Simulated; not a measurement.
# Collinear magnetic orders of 1 ML Cr on Ir(111), fcc site, 1 substrate layers

Does 1 ML Cr on Ir(111), fcc site, 1 substrate layers prefer parallel or opposed moments?

Method: PBE; plane-wave spin-polarised DFT, collinear, PAW, self-consistent single point; PAW set soft_1.

### Step 1. Starting point

The cell holds 2 atoms: 1 Ir and 1 Cr. Its edges and angles: a = 2.709 Å, b = 2.709 Å, c = 16.120 Å, α = 90.0°, β = 90.0°, γ = 120.0°. pseudomorphic film on a typed substrate lattice, hard-sphere layer spacings, unrelaxed, 14 A of vacuum. Vacuum lies along c.

As a file:

```cif
data_structure
_symmetry_space_group_name_H-M 'P 1'
_symmetry_Int_Tables_number 1
_cell_length_a 2.7091
_cell_length_b 2.7091
_cell_length_c 16.1200
_cell_angle_alpha 90.000
_cell_angle_beta 90.000
_cell_angle_gamma 120.000
_cell_volume 102.46
loop_
_atom_site_label
_atom_site_type_symbol
_atom_site_fract_x
_atom_site_fract_y
_atom_site_fract_z
_atom_site_occupancy
Ir1 Ir 0.00000 0.00000 0.43424 1
Cr2 Cr 0.66667 0.33333 0.56576 1
```

### Step 2. Run 1 (ferro +)

The first start has every moment pointing the same way.

Contents of input.yaml:

```yaml
crystal:
  lattice:
    - [2.709068, 0.0, 0.0]
    - [-1.354534, 2.346121, 0.0]
    - [0.0, 0.0, 16.120005]
  atoms:
    - { symbol: Ir, position: [0.0, 0.0, 0.434243] }
    - { symbol: Cr, position: [0.666667, 0.333333, 0.565757], spin: 2.5 }
magnetization:
  spin_polarized: true
kpoints:
  mp_grid: { grid: [18, 18, 1] }
hamiltonian:
  xc: pbe
  pseudopotentials: { kind: paw, paw: { folder: soft_1 } }
scf:
  occupations: { method: fermi_dirac, width: 0.15 }
checkpoint:
  write: ground.run
  compress: false
  write_wavefunctions: false
  write_every: 100000
output:
  write_density: true
  write_potential: true
  elf: true
  volumetric_format: npy
```

Launch:

```
> dft run input.yaml --threads 4 --pin off --max-ram 8192MiB --backend cpu --events-out ev --progress --plain --runs-dir out
```

Numbers of over 12 decimals in the logs are rounded to 6 here.

What it wrote:

```text
Warning: the atoms were moved onto the symmetric positions of the space group found under crystal.symmetry.tolerance 1.0e-5 (fractional; no operation is sought that the atoms, as they stand in a round, miss by more than twice it, and no atom is moved by as much as it), and the run uses the moved positions. Before a round's move an operation carried an atom to 1.35e-6 Å from where it should land, the largest such dist [...]
band count auto-derived: 22 (N_el = 31.0; filled up to band 16; 21 by the electrons, moments and atoms)
Engine: dft, aarch64-unknown-linux-gnu
Pseudopotentials: kind: paw
Pseudopotential: Ir, paw, valence charge 17, recommended cutoff 420 eV (normal), soft_1/Ir.paw
Pseudopotential: Cr, paw, valence charge 14, recommended cutoff 420 eV (normal), soft_1/Cr.paw
Functional definition: PBE
  parameter kappa = 0.804
  parameter beta = 0.066725
  exchange = pbe_x(kappa = kappa, mu = beta*pi^2/3)
  correlation = pbe_c(beta = beta)
Crystal: 2 atoms, lattice volume = 102.456 Å³
Basis set: ecut = 420 eV, 2027 PW (Γ)
Bands: 22, of which v1, the nominal top of the filled ones, is band 16 counted from 1 (15 counted from 0)
Symmetry: 6 space group operations
Space group: P3m1 (ITA 156), of the structure as read, at distance tolerance 4.7e-5 Å
Magnetic group: BNS 156.49 (UNI 1279), of the structure as read, at distance tolerance 4.7e-5 Å
k-points: 37 of 324 (time reversal used)
Non-local potential: Ir, projectors of the file, l = 0: 3, l = 1: 2, l = 2: 2, l = 3: 1
Non-local potential: Cr, projectors of the file, l = 0: 3, l = 1: 2, l = 2: 3, l = 3: 1
PAW form: soft (Blöchl's): semilocal exchange-correlation on the pseudo side does not see the compensation charge
PAW one-centre angular grid: Ir, 590 points (default); XC on 64 Gauss nodes
PAW one-centre angular grid: Cr, 590 points (default); XC on 64 Gauss nodes
Initial density: superposition of atomic densities (neutral atoms: chi_scale 0, normalization atom)
Starting moments: Σ|m| = 2.5 μB on 1 of 2 sites
Initial wavefunctions: pseudopotential atomic-orbital guess
Functional: x = pbe(κ = 0.804, μ = 0.219515), c = pbe(β = 0.066725)
SCF iter   1: F=—  HF=-15314.539549 eV  |F-HF|=—  |Δ(HF+E_count)|=         —  Δρ=7.96e-2 (↑7.96e-2 ↓2.23e-2)  dr2=1.24e1  dr2_m=1.58e0  M=1.033 μB ∫|m|=1.107 μB  β_m=0.30  ethr=3.10e-3  ⟨swp⟩=7.3  Hψ=8717  notcnv=0
Mixer restart at iter 1: flushing history
preconditioner: auto → LDOS  [metal: Δε(μ)=0.007 eV  Ē_g=6.630 eV  σ=0.150 eV  W_gap=0.01  n_scr=10 (ndim 8)  ℏωp=14.2 eV  f_vac=0.615  D(μ)=3.27/eV (n_scr^D=12)]
spin=Collinear: LDOS preconditioning applied to the charge; magnetization (m = ρ↑ − ρ↓) channel mixes plain (no charge-response kernel on spin).
SCF iter   2: F=—  HF=-15312.994172 eV  |F-HF|=—  |Δ(HF+E_count)|=    1.55e0  Δρ=4.08e-2 (↑4.08e-2 ↓1.44e-2)  dr2=4.65e0  dr2_m=4.87e-1  M=1.167 μB ∫|m|=1.289 μB  β_m=0.43  ethr=3.10e-3  ⟨swp⟩=2.9  Hψ=3926  notcnv=0
SCF iter   3: F=—  HF=-15312.792384 eV  |F-HF|=—  |Δ(HF+E_count)|=   2.02e-1  Δρ=2.09e-2 (↑2.09e-2 ↓1.54e-2)  dr2=1.48e-1  dr2_m=2.92e-1  M=0.773 μB ∫|m|=0.963 μB  β_m=0.50  ethr=3.10e-3  ⟨swp⟩=2.2  Hψ=2854  notcnv=0
SCF iter   4: F=—  HF=-15312.818124 eV  |F-HF|=—  |Δ(HF+E_count)|=   2.57e-2  Δρ=1.34e-2 (↑1.17e-2 ↓1.34e-2)  dr2=1.35e-1  dr2_m=1.43e-1  M=0.494 μB ∫|m|=0.683 μB  β_m=0.75  ethr=4.78e-4  ⟨swp⟩=2.2  Hψ=3013  notcnv=0
SCF iter   5: F=—  HF=-15312.815302 eV  |F-HF|=—  |Δ(HF+E_count)|=   2.82e-3  Δρ=3.72e-3 (↑2.52e-3 ↓3.72e-3)  dr2=2.13e-2  dr2_m=7.59e-3  M=0.219 μB ∫|m|=0.324 μB  β_m=0.72  ethr=4.36e-4  ⟨swp⟩=2.2  Hψ=2178  notcnv=0
SCF iter   6: F=—  HF=-15312.813688 eV  |F-HF|=—  |Δ(HF+E_count)|=   1.61e-3  Δρ=2.47e-3 (↑2.47e-3 ↓1.75e-3)  dr2=6.48e-4  dr2_m=4.08e-3  M=0.158 μB ∫|m|=0.237 μB  β_m=0.86  ethr=6.86e-5  ⟨swp⟩=2.1  Hψ=2686  notcnv=0
SCF iter   7: F=—  HF=-15312.814673 eV  |F-HF|=—  |Δ(HF+E_count)|=   9.84e-4  Δρ=6.58e-4 (↑5.33e-4 ↓6.58e-4)  dr2=8.44e-4  dr2_m=2.37e-4  M=0.061 μB ∫|m|=0.096 μB  β_m=0.93  ethr=2.09e-6  ⟨swp⟩=3.1  Hψ=3498  notcnv=0
SCF iter   8: F=—  HF=-15312.815100 eV  |F-HF|=—  |Δ(HF+E_count)|=   4.27e-4  Δρ=3.36e-4 (↑2.49e-4 ↓3.36e-4)  dr2=1.89e-4  dr2_m=4.11e-5  M=0.004 μB ∫|m|=0.009 μB  β_m=0.86  ethr=2.09e-6  ⟨swp⟩=2.2  Hψ=2874  notcnv=0
SCF iter   9: F=—  HF=-15312.815085 eV  |F-HF|=—  |Δ(HF+E_count)|=   1.43e-5  Δρ=9.08e-5 (↑8.11e-5 ↓9.08e-5)  dr2=1.35e-5  dr2_m=3.11e-6  M=0.004 μB ∫|m|=0.006 μB  β_m=0.93  ethr=6.10e-7  ⟨swp⟩=2.0  Hψ=2453  notcnv=0
[...]
SCF 1 converged in 16 iterations: F = -15312.815096 eV  dr2 = 2.83e-10
  greatest PAW one-centre occupation: 1.000 electrons in one spin orbital (limit 2), on the Cr atom at site 1 (counted from 0), in its partial waves of l = 0
Starting moments: Σ|m| = 8 μB on 2 of 2 sites
[...]
preconditioner: auto → LDOS  [metal: Δε(μ)=0.032 eV  Ē_g=7.494 eV  σ=0.150 eV  W_gap=0.05  n_scr=10 (ndim 8)  ℏωp=14.2 eV  f_vac=0.615  D(μ)=2.27/eV (n_scr^D=10)]
spin=Collinear: LDOS preconditioning applied to the charge; magnetization (m = ρ↑ − ρ↓) channel mixes plain (no charge-response kernel on spin).
[...]
spin-set hold released at iteration 8 (site moments contracting): the magnetisation degrees of freedom join the quasi-Newton model from the next iteration; the mixer history was flushed
[...]
SCF iter  28: F=-15312.815096 eV  HF=-15312.815096 eV  |F-HF|=2.04e-10  |Δ(HF+E_count)|=   1.19e-8  Δρ=1.18e-6 (↑9.70e-7 ↓1.18e-6)  dr2=1.43e-9  dr2_m=6.00e-10  M=0.000 μB ∫|m|=0.000 μB  β_m=0.90  ethr=8.41e-12  ⟨swp⟩=1.0  Hψ=5318  notcnv=0
iter 29 did not close the SCF: its close was put off for a magnetic moment that had not settled (scf_convergence_deferred on its scf_iter line)
SCF iter  29: F=-15312.815096 eV  HF=-15312.815096 eV  |F-HF|=1.42e-10  |Δ(HF+E_count)|=   1.24e-9  Δρ=3.22e-7 (↑3.22e-7 ↓1.82e-7)  dr2=1.69e-10  dr2_m=4.78e-11  M=-0.000 μB ∫|m|=0.000 μB  β_m=0.95  ethr=4.61e-12  ⟨swp⟩=1.0  Hψ=5110  notcnv=0
SCF iter  30: F=-15312.815096 eV  HF=-15312.815096 eV  |F-HF|=3.64e-11  |Δ(HF+E_count)|=  1.35e-10  Δρ=1.61e-7 (↑9.53e-8 ↓1.61e-7)  dr2=6.22e-11  dr2_m=6.17e-12  M=-0.000 μB ∫|m|=0.000 μB  ethr=1.00e-12  ⟨swp⟩=1.0  Hψ=4197  notcnv=0
SCF 2 converged in 30 iterations: F = -15312.815096 eV  dr2 = 6.22e-11
Initial density: read from a saved state, or passed on in memory by an earlier SCF of this step, an earlier step, the calling program or the single point that the run made first
Starting moments: Σ|m| = 2.5 μB on 1 of 2 sites; this step starts from the density that it was given
iter 1 solved again at ethr=1.62e-10 eV; its pass at ethr=3.23e-6 eV (dr2=5.01e-8 eV) is discarded
SCF iter   1: F=—  HF=-15312.815096 eV  |F-HF|=—  |Δ(HF+E_count)|=         —  Δρ=2.47e-7 (↑2.47e-7 ↓2.39e-7)  dr2=2.75e-10  dr2_m=5.72e-12  M=0.000 μB ∫|m|=0.000 μB  ethr=1.62e-10  ⟨swp⟩=1.0  Hψ=19704  notcnv=0
preconditioner: auto → LDOS  [metal: Δε(μ)=0.007 eV  Ē_g=5.816 eV  σ=0.150 eV  W_gap=0.01  n_scr=10 (ndim 8)  ℏωp=14.2 eV  f_vac=0.623  D(μ)=2.72/eV (n_scr^D=10)]
spin=Collinear: LDOS preconditioning applied to the charge; magnetization (m = ρ↑ − ρ↓) channel mixes plain (no charge-response kernel on spin).
SCF iter   2: F=—  HF=-15317.172161 eV  |F-HF|=—  |Δ(HF+E_count)|=    4.36e0  Δρ=7.83e-2 (↑5.45e-2 ↓7.83e-2)  dr2=1.46e2  dr2_m=3.29e-1  M=1.782 μB ∫|m|=2.569 μB  ethr=3.23e-6  ⟨swp⟩=1.1  Hψ=11518  notcnv=0
SCF iter   3: F=—  HF=-15312.865681 eV  |F-HF|=—  |Δ(HF+E_count)|=    4.31e0  Δρ=1.77e-2 (↑1.77e-2 ↓8.37e-3)  dr2=1.63e0  dr2_m=2.54e-2  M=0.682 μB ∫|m|=0.899 μB  ethr=1.66e-5  ⟨swp⟩=1.0  Hψ=7981  notcnv=0
SCF iter   4: F=—  HF=-15312.816892 eV  |F-HF|=—  |Δ(HF+E_count)|=   4.88e-2  Δρ=2.58e-3 (↑2.58e-3 ↓1.89e-3)  dr2=4.35e-2  dr2_m=1.55e-4  M=0.089 μB ∫|m|=0.123 μB  ethr=3.23e-6  ⟨swp⟩=1.1  Hψ=5791  notcnv=0
SCF iter   5: F=—  HF=-15312.815097 eV  |F-HF|=—  |Δ(HF+E_count)|=   1.79e-3  Δρ=5.21e-5 (↑5.21e-5 ↓5.19e-5)  dr2=3.88e-5  dr2_m=6.38e-7  M=0.005 μB ∫|m|=0.008 μB  ethr=3.23e-6  ⟨swp⟩=1.0  Hψ=4081  notcnv=0
an SCF towards Hund's moment on open shells that bore less, with the run's symmetry operations kept, reached no lower state that the run goes on to. This is no proof of a minimum
WARN: the starting moments were not kept: the SCF closed with an absolute magnetisation of 1.2e-5 μB, where they sum to 2.5 μB in size (1 site). That is at most 0.1 of that sum. Measured as dr2_m measures the in/out step, that magnetisation stands 6.7e-11 eV from none, at or under the dr2_threshold of 1.0e-7 eV: it is no larger than a step whose dr2_m would equal this threshold. The system may hold no moment; this SC [...]
WARN: The output density's exchange-correlation potential varies sharply where the density is thin. Do not read a vacuum level from v_tot or v_xc, or from such a field of the output density. On a cell that repeats whose density bears no net charge and no dipole along the vacuum's axis use v_es (v_loc + v_h of the components); under efield.dipole_correction with no amplitude use v_es + v_field, which holds any externa [...]
SCF converged after 16 iterations
Magnetization: 0.0000 μB (15.5000 up, 15.5000 down)
Absolute magnetization: 0.0000 μB (∫|ρ↑−ρ↓|, with the PAW one-centre terms)
Spin contamination: 0.0000 ħ² per cell (⟨S²⟩ above its minimum at these occupations)
Per-site moments (μB) at R_I (Å): [(1.2197992528256451e-6, 1.086746), (7.536322531271343e-6, 1.086746)]
Free energy (F): -15312.815096 eV
Harris-Foulkes:  -15312.815096 eV  (|F-HF|=2.73e-10)
Internal energy: -15312.603633 eV  (E = F + TS)
E sigma→0 (E₀):  -15312.709364 eV
Entropy (-TS):   -0.211463 eV (-105.732 meV/atom)
Fermi energy:    2.068480 eV
--- Per-component energies (eV) ---
  E_band       = -855.572129
  E_kinetic    = 834.867163
  E_local      = -23525.755857  (includes V_loc(G=0)·N_el)
  E_nonlocal   = 233.627136
  E_hartree    = 11275.636133
  E_xc         = -342.001825
  E_vxc        = -398.506955  (∫ρ·V_xc dr)
  E_paw        = -10484.067200  (= ΣΔE_a)
  E_vpaw       = -551.076553  (= ΣTr[D̂ρ^β])
  E_aug_tail   = 0.001234  (compensation charges beyond the density's cutoff)
  E_ewald      = 6695.089585
  E_smearing   = -0.211463  (= −TS)
  E_closure    = 0.000000  (closes the sum)
  Σ components = -15312.815096   (vs F -15312.815096, Δ=0.00e0)
--- Band table (eV; the first three rows and the last of 74) ---
  k-point 0 ↑: bands = [... 12 lower, -0.0075, 1.2965, 1.2965, 1.3304, 2.4004, 2.4004, 2.6972, 3.3628, ... 2 higher]
  k-point 1 ↑: bands = [... 12 lower, 0.0058, 0.9439, 1.3033, 1.5600, 2.2657, 2.4059, 2.5772, 3.3686, ... 2 higher]
  k-point 2 ↑: bands = [... 12 lower, -0.0266, 0.5449, 1.3051, 1.6700, 1.9938, 2.4475, 2.6375, 3.3816, ... 2 higher]
  k-point 36 ↓: bands = [... 12 lower, -0.8708, 1.4140, 1.4149, 2.5110, 2.8927, 3.1105, 7.8965, 9.0142, ... 2 higher]
```

The job ended after 32 s (4 threads of Arm Neoverse V1, shared host; peak memory 0.7 GiB; 2.1 min of CPU time).

Reading the cycles: dr2 is the Hartree energy of the density residual (eV), the measure of convergence; HF is the Harris–Foulkes estimate of the energy, which meets the free energy F at convergence.

The site moment vanishes on all atoms.

The run ends non-magnetic by the rule used here (no moment over 0.15 μB; the largest is 0.000).

Valence density in the ca plane at fractional y = 0.333, with atoms of Cr within 0.2 Å of it. It is the smooth field of the valence electrons, not physical close to the nuclei.

Ten steps, logarithmic in the rise over the least value, from '0' (0 e/Å³) to '9' (18 e/Å³), each cell a mean:
```
00000000000000001233322356420000000000000000
00000000000000001122222589730000000000000000
00000000000000001122223699730000000000000000
00000000000000001122222588620000000000000000
00000000000000001233322345310000000000000000
00000000000000001345432222210000000000000000
00000000000000001345432112110000000000000000
00000000000000001344422222210000000000000000
```
Columns run along c (16.1 Å), rows up along a (2.7 Å). Atoms in or near the plane, at fractional coordinates: Cr at (0.57, 0.67).

ELF in the ca plane at fractional y = 0.333, with atoms of Cr within 0.2 Å of it. It is the smooth field of the valence electrons, not physical close to the nuclei.

Ten even steps from '0' (0.00) to '9' (0.87), each cell a mean:
```
00000000000000123333332245311110000000000000
00000000000000123333332488620000000000000000
00000000000000123443332599720000000000000000
00000000000000123333332378510000000000000000
00000000000000123333333134211110000000000000
00000000000000122344333222333321000000000000
00000000000000122345434323455421000000000000
00000000000000122344333212233221000000000000
```
Columns run along c (16.1 Å), rows up along a (2.7 Å). Atoms in or near the plane, at fractional coordinates: Cr at (0.57, 0.67).

### Step 3. Order 2, typed as antiferro q=(0,1/2,0) +−

Wavevectors q are in fractions of the reciprocal vectors of the first cell as typed.

Now an order with opposed moments, at the same cutoff and smearing.

The cell is doubled to 4 atoms to hold this order.

input.yaml, the sections that differ from step 2:

```yaml
crystal:
  lattice:
    - [2.709068, 0.0, 0.0]
    - [-2.709068, 4.692242, 0.0]
    - [0.0, 0.0, 16.120005]
  atoms:
    - { symbol: Ir, position: [0.0, 0.0, 0.434243] }
    - { symbol: Ir, position: [0.0, 0.5, 0.434243] }
    - { symbol: Cr, position: [0.666667, 0.1666665, 0.565757], spin: 2.5 }
    - { symbol: Cr, position: [0.666667, 0.6666665, 0.565757], spin: -2.5 }
kpoints:
  mp_grid: { grid: [18, 9, 1] }
# magnetization, hamiltonian, scf, checkpoint: as in step 2
# output: removed
```

What it wrote:

```text
[...]
Crystal: 4 atoms, lattice volume = 204.911 Å³
Basis set: ecut = 420 eV, 4003 PW (Γ)
Bands: 42, of which v1, the nominal top of the filled ones, is band 31 counted from 1 (30 counted from 0)
Symmetry: 2 space group operations
[...]
k-points: 50 of 162 (time reversal used)
[...]
Starting moments: Σ|m| = 5 μB on 2 of 4 sites
Starting magnetic order: antiferromagnet; a translation exchanges its spin sublattices: spin-degenerate at every k-point
[...]
SCF iter   1: F=—  HF=-30628.856652 eV  |F-HF|=—  |Δ(HF+E_count)|=         —  Δρ=4.64e-2 (↑4.64e-2 ↓4.64e-2)  dr2=2.37e1  dr2_m=9.48e-1  M=0.000 μB ∫|m|=3.258 μB  β_m=0.30  ethr=3.10e-3  ⟨swp⟩=9.0  Hψ=10212  notcnv=0
[...]
SCF iter  12: F=-30626.030833 eV  HF=-30626.030833 eV  |F-HF|=1.69e-8  |Δ(HF+E_count)|=   2.96e-8  Δρ=6.10e-7 (↑6.09e-7 ↓6.10e-7)  dr2=2.02e-8  dr2_m=1.36e-10  M=0.000 μB ∫|m|=5.940 μB  ethr=1.61e-10  ⟨swp⟩=1.0  Hψ=5402  notcnv=0
SCF 1 converged in 12 iterations: F = -30626.030833 eV  dr2 = 2.02e-8
[...]
the translation (0, 0.5, 0) carries every atom to within crystal.symmetry.tolerance of an atom of its element with the starting moment reversed, but both spin channels are solved: the run starts from a saved state that isn't shown to keep it, or this solve from the single point that its walk made first
[...]
SCF iter   4: F=—  HF=-30626.030929 eV  |F-HF|=—  |Δ(HF+E_count)|=   5.14e-3  Δρ=1.99e-4 (↑1.99e-4 ↓1.99e-4)  dr2=2.09e-3  dr2_m=3.12e-6  M=0.000 μB ∫|m|=5.938 μB  ethr=1.61e-6  ⟨swp⟩=1.0  Hψ=9858  notcnv=0
an SCF towards the filling of the open d shells in which the orbitals that avoid the neighbouring atoms hold both spins ahead of the others, with the run's symmetry operations kept and the antiferromagnet's anti-translation given up, reached no lower state that the run goes on to. This is no proof of a minimum
SCF converged after 12 iterations
Magnetization: 0.0000 μB (31.0000 up, 31.0000 down)
Absolute magnetization: 5.9535 μB (∫|ρ↑−ρ↓|, with the PAW one-centre terms)
[...]
Per-site moments (μB) at R_I (Å): [(-0.012360, 1.086746), (0.012360, 1.086746), (2.559041, 1.086746), (-2.559041, 1.086746)]
Free energy (F): -30626.030833 eV
[...]
Internal energy: -30625.644806 eV  (E = F + TS)
E sigma→0 (E₀):  -30625.837819 eV
Entropy (-TS):   -0.386027 eV (-96.507 meV/atom)
Fermi energy:    2.118823 eV
[...]
```

Wall time 60 s (4 threads); peak memory 1.9 GiB.

Site moment by atom:

| atom | site moment (μB) |
| --- | --- |
| Ir1 | -0.01 |
| Ir2 | 0.01 |
| Cr3 | 2.56 |
| Cr4 | -2.56 |

The run ends antiferromagnetic, with moments up to 2.56 μB, 100 meV an atom below the first run in free energy.

### Step 4. The states side by side

Lowest of the starts tried; no proof of the ground state; «order kept» is no where a typed moment turned over or fell under 0.15 μB. Ranking, by row:

| typed order | final state | order kept | energy over the lowest (meV an atom) | energy (meV a magnetic atom) | largest moment (μB) | net moment (μB a cell) | atoms |
| --- | --- | --- | --- | --- | --- | --- | --- |
| antiferro q=(0,1/2,0) +- | antiferromagnetic | yes | 0 | 0 | 2.559 | 0 | 4 |
| ferro + | non-magnetic | no | 100.2 | 200.3 | 0 | 0 | 2 |

### Step 5. Results

| Property | Result |
| --- | --- |
| lowest state found | antiferromagnetic (typed antiferro q=(0,1/2,0) +−) |
| largest site moment in that state | 2.56 μB |
| net moment a cell in that state | 0 μB |
| next state | non-magnetic, 200 meV a magnetic atom higher |

In words: Of the runs that finished, the antiferromagnetic state from the start «antiferro q=(0,1/2,0) +−» lies lowest, with moments up to 2.56 μB, 200 meV a magnetic atom below the next, a non-magnetic state. That difference is the free energy gained by forming the moments at this smearing; at zero width it is larger. 1 of 2 starts lost or turned typed moments, so their energies belong to the state reached, not the one typed. A coupling run on the lowest state with moments reads a negative rotation (-59 meV a cell at q = (0.33, -0.33, 0.00) of its cell, a point of a coarse mesh), so another order, collinear or not, may lie lower; for orders in the ranking the self-consistent energies outweigh this reading.

To bear in mind: Only free energies at a smearing of 0.15 eV are compared; with states at the Fermi level the differences shift at zero width. Only the starts of this study were tried, which is no proof of the ground state: further patterns and wavevectors are not in the ranking.

[Logs and program files are shortened in this print: banners, set-up blocks, solver, clock and traceback lines can be left out without a mark of their own.]

[Logs are printed without paths, hosts, clocks, repeated set-up lines and the standing remarks that a program may print on its own settings, such as how far it seeks lower states.]

[Hosts, paths, dates, database ids (printed as entryN), source tags and the programs' standing remarks are cut or masked in the printed files.]

[Where a cell is said to come from a database of computed structures, the database is the Materials Project.]
